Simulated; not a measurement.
# 1T-SnSe2 bilayer, AA: dipole of the cell against applied field, fitted and tested on a withheld row

System: 1T-SnSe2 bilayer, AA, 4 Se and 2 Sn in the cell. Cell as run: a = 3.835, b = 3.835, c = 27.184 Å, angles 90.0, 90.0, 120.0°, 6 atoms. From the study “1T-SnSe2 bilayer (AA) in a perpendicular field”.

Method: plane-wave DFT, PBE-D3(BJ), built-in PAW; response to a field along the normal, atoms held. The program's warnings: xc potential rough in thin density. Semilocal functionals give gaps that are too small, and excitons are not included. Spin-orbit coupling is left out, which matters for the bands of elements this heavy.

The table, with one value held back:

```tsv
applied field (V/Å)	dipole of the cell (e·Å)
-0.1	-0.0762
0	0.0000
0.1	?
0.2	0.1525
0.3	0.2288
```

Fit the rows given and predict the dipole of the cell at applied field = 0.1 V/Å.

**Law.** In a weak field the induced dipole is proportional to the field, so the points should lie on a straight line whose intercept is the permanent dipole. In symbols, p = c0 + c1 F, with dipole of the cell in e·Å.

**Fit.** Least squares on 4 rows: the means are 0.1 for F and 0.076275 for the value; the sums about the means are Sxx = 0.1 and Sxy = 0.07625. So c1 = Sxy/Sxx = 0.7625 and c0 = 0.076275 − c1 × 0.1 = 2.5000e-5.

```tsv
applied field (V/Å)	computed	fit	computed − fit
-0.1	-0.0762	-0.07623	0.00002
0	0.0000	0.00003	-0.00003
0.2	0.1525	0.15252	-0.00002
0.3	0.2288	0.22877	0.00003
```

The slope, 0.762 e Å²/V, is the response of the cell; times 14.40 eV Å it is a polarisability volume α of 11 Å³. Over the cell's area of 12.74 Å², 4πα/A = 10.8 Å, which in a slab model is d (1 − 1/ε).

**Prediction.** At applied field = 0.1 V/Å the law predicts 0.07627 e·Å. The computed value is 0.0762 e·Å, within one unit of its last digit of the prediction. The row lies between fitted rows, so this is an interpolation. The miss is of the size of the rounding of the printed values.

Measured cost of this study's runs, whether or not they are used above (PBE-D3(BJ), SnSe2, 6 atoms, k-mesh 12×12×1, cutoff 420 eV), all on 4 threads of Intel Xeon at 2.50GHz (Skylake/Cascade Lake), shared host:

| run | runs | wall time |
| --- | --- | --- |
| SCF, bands and DOS | 1 | 46 s |
| SCF and bands | 4 | 41 to 49 s each |

[Logs are printed without paths, hosts, clocks, repeated set-up lines and the standing remarks that a program may print on its own settings, such as how far it seeks lower states.]

[Hosts, paths, dates, database ids (printed as entryN), source tags and the programs' standing remarks are cut or masked in the printed files.]

[Maps of the electrostatic potential energy from the program leave out the sawtooth potential of an applied field or a dipole correction, so their vacuum need not be flat; planar profiles and work functions include it.]
